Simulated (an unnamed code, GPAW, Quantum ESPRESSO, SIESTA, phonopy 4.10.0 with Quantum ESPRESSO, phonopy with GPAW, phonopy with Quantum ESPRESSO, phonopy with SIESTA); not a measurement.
# Li3Os (Fm-3m): frozen phonons in the unit cell

Is this structure of Li3Os (Fm-3m) stable at the zone centre, and do the programs agree?

Program: Quantum ESPRESSO 7.5. Level of theory: DFT LDA, scalar-relativistic, plane waves, JTH PAW pseudopotentials (first level). Results are calculated unless marked as measured.

The structure was built from a prototype and need not be the compound's stable phase.

## 1. Set-up

Symmetry: Fm-3m, No. 225, cubic system. The conventional cell has a = 6.665 Å, b = 6.665 Å, c = 6.665 Å, α = 90.00°, β = 90.00°, γ = 90.00°. Nearest to Os lie 8 Li at 2.89 Å. Nearest to Li lie 8 Li at 2.89 Å. Li has 4 Li at 2.89 Å and 4 Os at 2.89 Å nearest. Farther neighbours are not listed.

## 2. A probe with smearing

A cheap run with smearing and empty bands tells whether the crystal has a gap, which sets the smearing width and the k meshes later on.

This step: DFT PBEsol, scalar-relativistic, plane waves, PAW; PAW set soft_1 (unnamed code).

Contents of input.yaml:

```yaml
crystal:
  lattice:
    - [-3.33246199, 0.0, 3.33246199]
    - [0.0, 3.33246199, 3.33246199]
    - [-3.33246199, 3.33246199, 0.0]
  atoms:
    - { symbol: Os, position: [0.0, 0.0, 0.0] }
    - { symbol: Li, position: [0.5, 0.5, 0.5] }
    - { symbol: Li, position: [0.75, 0.75, 0.75] }
    - { symbol: Li, position: [0.25, 0.25, 0.25] }
kpoints:
  mp_grid: { grid: [6, 6, 6] }
hamiltonian:
  xc: pbesol
  pseudopotentials: { kind: paw, paw: { folder: soft_1 }, xc_functional: pbe }
scf:
  occupations: { method: gaussian, width: 0.1 }
output:
  forces: true
  stress: true
  eigenvalues: true
```

Command:

```console
$ dft run input.yaml --threads 4 --pin off --max-ram 9216MiB --backend cpu --events-out ev --progress --plain --runs-dir out
```

Numbers of over 12 decimals in the logs are rounded to 6 here.

Log:

```text
Engine: dft, aarch64-unknown-linux-gnu
Pseudopotentials: kind: paw
Pseudopotential: Os, paw, valence charge 16, recommended cutoff 420 eV (normal), soft_1/Os.paw
Pseudopotential: Li, paw, valence charge 3, recommended cutoff 420 eV (normal), soft_1/Li.paw
Functional definition: PBEsol
  exchange = pbesol_x
  correlation = pbesol_c
Crystal: 4 atoms, lattice volume = 74.016 Å³
Basis set: ecut = 420 eV, 1459 PW (Γ), exchange–correlation on 64×64×64 points (8 copies of the dense FFT grid, shifted against one another)
Bands: 17, of which v1, the nominal top of the filled ones, is band 13 counted from 1 (12 counted from 0)
Symmetry: 48 space group operations
Space group: Fm-3m (ITA 225), of the structure as read, at distance tolerance 4.2e-5 Å
k-points: 16 of 216
Non-local potential: Os, projectors of the file, l = 0: 3, l = 1: 2, l = 2: 2, l = 3: 1
Non-local potential: Li, projectors of the file, l = 0: 3, l = 1: 2, l = 2: 1
[...]
E_smearing   = -0.062183  (= −TS)
  E_closure    = -0.000000  (closes the sum)
  Σ components = -11857.483682   (vs F -11857.483682, Δ=0.00e0)
--- Forces (eV/Å), atoms counted from 1 ---
  atom   1  Os     0.00000000     0.00000000    -0.00000000
  atom   2  Li    -0.00000000    -0.00000000     0.00000000
  atom   3  Li    -0.00000000     0.00000000     0.00000000
  atom   4  Li    -0.00000000     0.00000000     0.00000000
  max |Σ_I F_I| component: 9.25e-18 eV/Å
--- Stress (GPa, compression-positive) ---
       -9.213872      -0.000000       0.000000
       -0.000000      -9.213872      -0.000000
       -0.000000      -0.000000      -9.213872
  P = ⅓ Tr σ = -9.2139 GPa (-92.139 kbar)
--- Band table (eV; the first three rows and the last of 16) ---
  k-point 0: bands = [... 9 lower, 3.6890, 3.6890, 4.3496, 4.3496, 9.2067, 9.2067, 9.2067, 11.6527]
  k-point 1: bands = [... 9 lower, 3.7562, 3.7562, 4.2926, 4.2926, 7.6113, 9.1431, 9.1431, 10.9381]
  k-point 2: bands = [... 9 lower, 3.7494, 3.7494, 4.3896, 4.3896, 5.5103, 8.7165, 8.7165, 10.4401]
  k-point 15: bands = [... 9 lower, 3.6843, 3.8901, 4.5111, 4.5603, 5.0568, 5.5304, 6.3253, 10.5068]
[key lines of the parts left out:]
SCF converged after 8 iterations
Free energy (F): -11857.483682 eV
Fermi energy:    4.528538 eV
```

Wall time 1.6 s (4 threads of Arm Neoverse V1, shared host); peak memory 0.33 GiB; 3.5 s of CPU time.

Worked out from the results:

| Quantity | Value |
| --- | --- |
| pressure | -9.214 GPa |
| volume per atom | 18.50 Å³ |
| gap on the k-mesh | 0 eV |

No gap opens on this mesh, so smearing is kept; the start stands at -9.2 GPa.

## 3. Relaxing the cell, Quantum ESPRESSO LDA

A level has its own equilibrium cell, which is sought here; levels that aren't relaxed below take the first one's cell. Plane waves with JTH PAW potentials: the basis doesn't move with the atoms and converges with the cutoff.

This step: DFT LDA, scalar-relativistic, plane waves, JTH PAW pseudopotentials (Quantum ESPRESSO 7.5).

Contents of relax.py:

```python
import os
import numpy as np
from ase.io import read, write
from ase.calculators.espresso import Espresso, EspressoProfile
from ase.constraints import FixSymmetry
from ase.optimize import BFGS
from ase.filters import FrechetCellFilter

def calculator(label):
    return Espresso(profile=EspressoProfile(command='mpirun -n 4 pw.x -nk 4', pseudo_dir=os.path.abspath('pseudo')), directory=label,
                    pseudopotentials={'Os': 'Os.upf', 'Li': 'Li.upf'}, kpts=(12, 12, 12),
                    input_data=dict(ecutwfc=68.0, ecutrho=340.0, occupations='smearing', smearing='fd', degauss=0.00735, conv_thr=1e-10,
                                    mixing_beta=0.7, electron_maxstep=200, tprnfor=True, tstress=True, disk_io='none'))

atoms = read('POSCAR')
atoms.set_constraint(FixSymmetry(atoms, symprec=1e-3))
atoms.calc = calculator('relax')
opt = BFGS(FrechetCellFilter(atoms), trajectory='relax.traj')
if not opt.run(fmax=0.002, steps=80):
    raise RuntimeError('relaxation not converged')
print('cell', atoms.cell.cellpar().round(4), 'volume per atom', round(atoms.get_volume() / len(atoms), 4))
```

Contents of POSCAR:

```
Os Li
 1.0000000000000000
    -3.3324619900000001    0.0000000000000000    3.3324619900000001
     0.0000000000000000    3.3324619900000001    3.3324619900000001
    -3.3324619900000001    3.3324619900000001    0.0000000000000000
 Os  Li 
   1   3
Direct
 -0.0000000000000000  0.0000000000000000 -0.0000000000000000
  0.5000000000000000  0.5000000000000000  0.5000000000000000
  0.7500000000000000  0.7500000000000000  0.7500000000000000
  0.2500000000000000  0.2500000000000000  0.2500000000000000
```

Command:

```console
$ python relax.py
```

Log:

```text
[clock times left out]
Step          Energy          fmax
BFGS:    0    -9828.087105        1.216913
BFGS:    1    -9828.149899        1.191625
BFGS:    2    -9828.764240        0.835059
BFGS:    3    -9829.122482        0.332319
BFGS:    4    -9829.171313        0.099949
BFGS:    5    -9829.175524        0.007885
BFGS:    6    -9829.175549        0.000333
cell [ 4.137  4.137  4.137 60.    60.    60.   ] volume per atom 12.5165
```

Relaxation path:

```csv
step,energy less that of the first step (eV),volume (Å³)
1,0.0000,74.02
2,-0.0628,73.06
3,-0.6771,62.88
4,-1.0354,54.12
5,-1.0842,49.01
6,-1.0884,50.15
7,-1.0884,50.07
```

```
     cell as run  before  after   change
           a (Å)   4.713  4.137  -12.2 %
           b (Å)   4.713  4.137  -12.2 %
           c (Å)   4.713  4.137  -12.2 %
volume (Å³/atom)   18.50  12.52  -32.4 %
```

Final coordinates:

```cif
data_structure
_symmetry_space_group_name_H-M 'P 1'
_symmetry_Int_Tables_number 1
_cell_length_a 4.1370
_cell_length_b 4.1370
_cell_length_c 4.1370
_cell_angle_alpha 60.000
_cell_angle_beta 60.000
_cell_angle_gamma 60.000
_cell_volume 50.07
loop_
_atom_site_label
_atom_site_type_symbol
_atom_site_fract_x
_atom_site_fract_y
_atom_site_fract_z
_atom_site_occupancy
Os1 Os 0.00000 0.00000 0.00000 1
Li2 Li 0.50000 0.50000 0.50000 1
Li3 Li 0.75000 0.75000 0.75000 1
Li4 Li 0.25000 0.25000 0.25000 1
```

Numbers from this step:

* volume per atom: 12.52 Å³

The cutoff is raised for this step, since the stress converges more slowly than the forces and a low one would shrink the cell.

## 4. Displaced cells, Quantum ESPRESSO LDA (own cell)

At the zone centre all cells move alike, so single atoms of the unit cell are moved, by 0.01 Å along the few directions that symmetry leaves unlike.

Contents of forces.py:

```python
import os
import numpy as np
from ase.io import read, write
from ase.calculators.espresso import Espresso, EspressoProfile
from glob import glob

def calculator(label):
    return Espresso(profile=EspressoProfile(command='mpirun -n 4 pw.x -nk 4', pseudo_dir=os.path.abspath('pseudo')), directory=label,
                    pseudopotentials={'Os': 'Os.upf', 'Li': 'Li.upf'}, kpts=(12, 12, 12),
                    input_data=dict(ecutwfc=50.0, ecutrho=250.0, occupations='smearing', smearing='fd', degauss=0.00735, conv_thr=1e-10,
                                    mixing_beta=0.7, electron_maxstep=200, tprnfor=True, tstress=False, disk_io='none'))

forces = []
for name in sorted(glob('POSCAR-*')):
    atoms = read(name, format='vasp')
    atoms.calc = calculator(name.replace('POSCAR', 'disp'))
    forces.append(atoms.get_forces())
    print(name, 'energy', round(atoms.get_potential_energy(), 6), 'eV  largest force', round(float(abs(forces[-1]).max()), 5), 'eV/A', flush=True)
np.save('forces.npy', np.array(forces))
```

Contents of POSCAR:

```
Os Li
 1.0000000000000000
    -2.9253015999999983    0.0000000000000000    2.9253015999999974
     0.0000000000000000    2.9253015999999961    2.9253015999999956
    -2.9253015999999983    2.9253015999999974    0.0000000000000000
 Os  Li 
   1   3
Direct
 -0.0000000000000000  0.0000000000000000 -0.0000000000000000
  0.5000000000000000  0.4999999999999999  0.5000000000000000
  0.7500000000000001  0.7500000000000001  0.7500000000000000
  0.2500000000000000  0.2500000000000000  0.2500000000000000
```

Contents of displace.py:

```python
import phonopy
from phonopy.interface.calculator import read_crystal_structure, write_supercells_with_displacements

cell, info = read_crystal_structure('POSCAR', interface_mode='vasp')
ph = phonopy.Phonopy(cell, supercell_matrix=[1, 1, 1], primitive_matrix='P')
ph.generate_displacements(distance=0.01)
write_supercells_with_displacements('vasp', ph.supercell, ph.supercells_with_displacements)
ph.save('phonopy_disp.yaml')
print(len(ph.supercells_with_displacements), 'displaced supercells of', len(ph.supercell), 'atoms')
```

Command:

```console
$ python displace.py
$ python forces.py
```

Log:

```text
POSCAR-001 energy -9829.161852 eV  largest force 0.0477 eV/A
POSCAR-002 energy -9829.16204 eV  largest force 0.02104 eV/A
POSCAR-003 energy -9829.161977 eV  largest force 0.03007 eV/A
```

The largest force components lie between 0.021 and 0.048 eV/Å. The forces are taken at 50 Ry, well under the cutoff of the relaxation, so they carry a larger basis error.

## 5. From forces to phonons, Quantum ESPRESSO LDA (own cell)

Forces over shifts give the constants, symmetry fills in the rest, and the drift of the forces is removed so that the acoustic modes vanish at Γ.

Contents of phonons.py:

```python
import numpy as np
import phonopy

ph = phonopy.load('phonopy_disp.yaml', produce_fc=False, is_nac=False)
f = np.load('forces.npy')
ph.forces = f - f.mean(axis=1, keepdims=True)
ph.produce_force_constants()
ph.symmetrize_force_constants()
ph.run_qpoints([[0, 0, 0]])
print('THz', np.round(ph.qpoints.frequencies[0], 3))
ph.set_irreps([0, 0, 0], degeneracy_tolerance=0.05)
ph.show_irreps()
```

Command:

```console
$ python phonons.py
```

Log:

```text
THz [-0.     0.     0.     8.391  8.391  8.391 12.255 12.255 12.255 13.867
 13.867 13.867]

-------------------------------
  Irreducible representations
-------------------------------
q-point: [0. 0. 0.]
Point group: m-3m
Point group at q-point: m-3m

Original rotation matrices:

     1         2         3         4         5         6
 --------  --------  --------  --------  --------  --------
  1  0  0  -1  0  0   1  1  1  -1 -1 -1   0  1  0   0 -1  0
  0  1  0   0 -1  0   0  0 -1   0  0  1   1  0  0  -1  0  0
  0  0  1   0  0 -1  -1  0  0   1  0  0  -1 -1 -1   1  1  1

     7         8         9        10        11        12
 --------  --------  --------  --------  --------  --------
  0  0 -1   0  0  1   0  0  1   0  0 -1  -1  0  0   1  0  0
  1  1  1  -1 -1 -1  -1 -1 -1   1  1  1   0 -1  0   0  1  0
  0 -1  0   0  1  0   1  0  0  -1  0  0   1  1  1  -1 -1 -1

    13        14        15        16        17        18
 --------  --------  --------  --------  --------  --------
 -1 -1 -1   1  1  1   0 -1  0   0  1  0   0  0  1   0  0 -1
  0  0  1   0  0 -1  -1  0  0   1  0  0   0  1  0   0 -1  0
  0  1  0   0 -1  0   0  0 -1   0  0  1  -1 -1 -1   1  1  1

    19        20        21        22        23        24
 --------  --------  --------  --------  --------  --------
 -1  0  0   1  0  0  -1 -1 -1   1  1  1   0 -1  0   0  1  0
  0  0 -1   0  0  1   1  0  0  -1  0  0   1  1  1  -1 -1 -1
  0 -1  0   0  1  0   0  0  1   0  0 -1  -1  0  0   1  0  0

    25        26        27        28        29        30
 --------  --------  --------  --------  --------  --------
  1  0  0  -1  0  0   1  1  1  -1 -1 -1   0  1  0   0 -1  0
 -1 -1 -1   1  1  1   0 -1  0   0  1  0   0  0  1   0  0 -1
  0  1  0   0 -1  0   0  0 -1   0  0  1   1  0  0  -1  0  0

    31        32        33        34        35        36
 --------  --------  --------  --------  --------  --------
  0  0 -1   0  0  1  -1 -1 -1   1  1  1   0 -1  0   0  1  0
[...]
37        38        39        40        41        42
 --------  --------  --------  --------  --------  --------
[...]
43        44        45        46        47        48
 --------  --------  --------  --------  --------  --------
[...]
Transformation matrix:

-0.500  0.000 -0.500
 0.000  0.500  0.500
 0.500  0.500  0.000

Rotation matrices after transformation matrix:

     E         i        C4        S4       C4^2       sgh
 --------  --------  --------  --------  --------  --------
[...]
C4        S4       C4^2       sgh       C2        sgd
 --------  --------  --------  --------  --------  --------
[...]
C4^2       sgh       C2        sgd       C3        S6
 --------  --------  --------  --------  --------  --------
[...]
C2        sgd       C3        S6        C4        S4
 --------  --------  --------  --------  --------  --------
[...]
C3        S6        C2        sgd       C3        S6
 --------  --------  --------  --------  --------  --------
[...]
C4        S4        C3        S6        C4        S4
 --------  --------  --------  --------  --------  --------
[...]
0  1  0   0 -1  0   0  0  1   0  0 -1   0  0  1   0  0 -1
  1  0  0  -1  0  0   1  0  0  -1  0  0   0 -1  0   0  1  0

    C3        S6        C2        sgd       C3        S6
 --------  --------  --------  --------  --------  --------
  0 -1  0   0  1  0  -1  0  0   1  0  0   0 -1  0   0  1  0
  0  0  1   0  0 -1   0  0  1   0  0 -1   0  0 -1   0  0  1
 -1  0  0   1  0  0   0  1  0   0 -1  0   1  0  0  -1  0  0

    C2        sgd       C3        S6        C4        S4
 --------  --------  --------  --------  --------  --------
 -1  0  0   1  0  0   0  1  0   0 -1  0   1  0  0  -1  0  0
  0  0 -1   0  0  1   0  0 -1   0  0  1   0  0 -1   0  0  1
  0 -1  0   0  1  0  -1  0  0   1  0  0   0  1  0   0 -1  0

Character table:

  1 (  -0.000): T1u
    ( 3,   0.0) ( 3, 180.0) ( 1,   0.0) ( 1, 180.0) ( 1, 180.0) ( 1,   0.0)
    ( 1,   0.0) ( 1, 180.0) ( 1, 180.0) ( 1,   0.0) ( 1, 180.0) ( 1,   0.0)
    ( 1, 180.0) ( 1,   0.0) ( 1, 180.0) ( 1,   0.0) ( 0,   0.0) ( 0,   0.0)
    ( 1, 180.0) ( 1,   0.0) ( 0,   0.0) ( 0,   0.0) ( 1,   0.0) ( 1, 180.0)
    ( 0,   0.0) ( 0,   0.0) ( 1, 180.0) ( 1,   0.0) ( 0,   0.0) ( 0,   0.0)
    ( 1,   0.0) ( 1, 180.0) ( 0,   0.0) ( 0,   0.0) ( 1,   0.0) ( 1, 180.0)
    ( 0,   0.0) ( 0,   0.0) ( 1, 180.0) ( 1,   0.0) ( 0,   0.0) ( 0,   0.0)
    ( 1, 180.0) ( 1,   0.0) ( 0,   0.0) ( 0,   0.0) ( 1,   0.0) ( 1, 180.0)

  4 (   8.391): T1u
    ( 3,   0.0) ( 3, 180.0) ( 1,   0.0) ( 1, 180.0) ( 1, 180.0) ( 1,   0.0)
    ( 1,   0.0) ( 1, 180.0) ( 1, 180.0) ( 1,   0.0) ( 1, 180.0) ( 1,   0.0)
    ( 1, 180.0) ( 1,   0.0) ( 1, 180.0) ( 1,   0.0) ( 0,   0.0) ( 0,   0.0)
    ( 1, 180.0) ( 1,   0.0) ( 0,   0.0) ( 0,   0.0) ( 1,   0.0) ( 1, 180.0)
    ( 0,   0.0) ( 0,   0.0) ( 1, 180.0) ( 1,   0.0) ( 0,   0.0) ( 0,   0.0)
    ( 1,   0.0) ( 1, 180.0) ( 0,   0.0) ( 0,   0.0) ( 1,   0.0) ( 1, 180.0)
    ( 0,   0.0) ( 0,   0.0) ( 1, 180.0) ( 1,   0.0) ( 0,   0.0) ( 0,   0.0)
    ( 1, 180.0) ( 1,   0.0) ( 0,   0.0) ( 0,   0.0) ( 1,   0.0) ( 1, 180.0)

  7 (  12.255): T2g
[...]
10 (  13.867): T1u
    ( 3,   0.0) ( 3, 180.0) ( 1,   0.0) ( 1, 180.0) ( 1, 180.0) ( 1,   0.0)
    ( 1,   0.0) ( 1, 180.0) ( 1, 180.0) ( 1,   0.0) ( 1, 180.0) ( 1,   0.0)
    ( 1, 180.0) ( 1,   0.0) ( 1, 180.0) ( 1,   0.0) ( 0,   0.0) ( 0,   0.0)
    ( 1, 180.0) ( 1,   0.0) ( 0,   0.0) ( 0,   0.0) ( 1,   0.0) ( 1, 180.0)
    ( 0,   0.0) ( 0,   0.0) ( 1, 180.0) ( 1,   0.0) ( 0,   0.0) ( 0,   0.0)
    ( 1,   0.0) ( 1, 180.0) ( 0,   0.0) ( 0,   0.0) ( 1,   0.0) ( 1, 180.0)
    ( 0,   0.0) ( 0,   0.0) ( 1, 180.0) ( 1,   0.0) ( 0,   0.0) ( 0,   0.0)
    ( 1, 180.0) ( 1,   0.0) ( 0,   0.0) ( 0,   0.0) ( 1,   0.0) ( 1, 180.0)
```

Worked out from the results:

```yaml
highest_optical_zone_centre_mode_no_lo_to_term: 462.6 cm⁻¹
lowest_optical_zone_centre_mode: 279.9 cm⁻¹
```

No LO-TO term; unit eigenvectors of the mass-weighted matrix. The modes at Γ (shares of kinetic energy by element, %):

| mode | frequency (cm⁻¹) | symmetry | Os % | Li % |
| --- | --- | --- | --- | --- |
| 1 | 0.0 | T1u | 90 | 10 |
| 2 | 0.0 | T1u | 90 | 10 |
| 3 | 0.0 | T1u | 90 | 10 |
| 4 | 279.9 | T1u | 8 | 92 |
| 5 | 279.9 | T1u | 8 | 92 |
| 6 | 279.9 | T1u | 8 | 92 |
| 7 | 408.8 | T2g | 0 | 100 |
| 8 | 408.8 | T2g | 0 | 100 |
| 9 | 408.8 | T2g | 0 | 100 |
| 10 | 462.6 | T1u | 1 | 99 |
| 11 | 462.6 | T1u | 1 | 99 |
| 12 | 462.6 | T1u | 1 | 99 |

Displacements in mode 6 (279.9 cm⁻¹), the largest set to 1:
```
Os1  0.00 -0.01 -0.07
Li2  0.00  0.11  1.00
Li3  0.00  0.05  0.43
Li4  0.00  0.05  0.43
```

Displacements in mode 7 (408.8 cm⁻¹), the largest set to 1:
```
Os1  0.00  0.00  0.00
Li2  0.00  0.00  0.00
Li3 -1.00  0.10  0.00
Li4  1.00 -0.10  0.00
```

The lowest optical mode at Γ lies at 280 cm⁻¹.

## 6. Relaxing the cell, GPAW LDA

A level has its own equilibrium cell, which is sought here; levels that aren't relaxed below take the first one's cell. Plane waves don't move with the atoms and converge with the cutoff; the PAW setups add fixed atomic parts.

This step: DFT LDA, scalar-relativistic, plane waves, GPAW PAW setups (GPAW 26.7.0).

Contents of relax.py:

```python
import os
import numpy as np
from ase.io import read, write
from gpaw import GPAW, PW, FermiDirac
from ase.constraints import FixSymmetry
from ase.optimize import BFGS
from ase.filters import FrechetCellFilter

def calculator(label):
    return GPAW(mode=PW(850), xc='LDA', kpts={'size': (12, 12, 12), 'gamma': True}, occupations=FermiDirac(0.1),
                convergence={'forces': 1e-4, 'density': 1e-7}, maxiter=200, txt=label + '.txt')

atoms = read('POSCAR')
atoms.set_constraint(FixSymmetry(atoms, symprec=1e-3))
atoms.calc = calculator('relax')
opt = BFGS(FrechetCellFilter(atoms), trajectory='relax.traj')
if not opt.run(fmax=0.002, steps=80):
    raise RuntimeError('relaxation not converged')
print('cell', atoms.cell.cellpar().round(4), 'volume per atom', round(atoms.get_volume() / len(atoms), 4))
```

POSCAR is that of step 4.

Command:

```console
$ mpirun -n 4 gpaw python relax.py
```

Log:

```text
[clock times left out]
Step          Energy          fmax
BFGS:    0      -15.924677        0.077169
BFGS:    1      -15.924926        0.073192
BFGS:    2      -15.927185        0.001219
cell [ 4.1592  4.1592  4.1592 60.     60.     60.    ] volume per atom 12.7189
cell [ 4.1592  4.1592  4.1592 60.     60.     60.    ] volume per atom 12.7189
cell [ 4.1592  4.1592  4.1592 60.     60.     60.    ] volume per atom 12.7189
cell [ 4.1592  4.1592  4.1592 60.     60.     60.    ] volume per atom 12.7189
```

Step by step:

| step | energy less that of the first step (eV) | volume (Å³) |
| --- | --- | --- |
| 1 | 0.0000 | 50.07 |
| 2 | -0.0002 | 50.11 |
| 3 | -0.0025 | 50.88 |

```csv
"conventional cell, symmetrised",before,after,change
a (Å),5.851,5.882,+0.5 %
b (Å),5.851,5.882,+0.5 %
c (Å),5.851,5.882,+0.5 %
volume (Å³/atom),12.52,12.72,+1.6 %
```

Final coordinates:

```
CELL_PARAMETERS angstrom
-2.94099 0.00000 2.94099
0.00000 2.94099 2.94099
-2.94099 2.94099 0.00000
ATOMIC_POSITIONS crystal
Os 0.00000 0.00000 0.00000
Li 0.50000 0.50000 0.50000
Li 0.75000 0.75000 0.75000
Li 0.25000 0.25000 0.25000
```

Numbers from this step:

```yaml
volume_per_atom: 12.72 Å³
```

Its volume is 1.6 % above that of the first level. The cutoff is raised for this step, since the stress converges more slowly than the forces and a low one would shrink the cell.

(Continued in part 2 of 2.)

[Host names and launcher messages were left out of these logs when they were recorded.]

[Logs are printed without paths, hosts, clocks, repeated set-up lines and the standing remarks that a program may print on its own settings, such as how far it seeks lower states.]

[Hosts, paths, dates, database ids (printed as entryN), source tags and the programs' standing remarks are cut or masked in the printed files.]
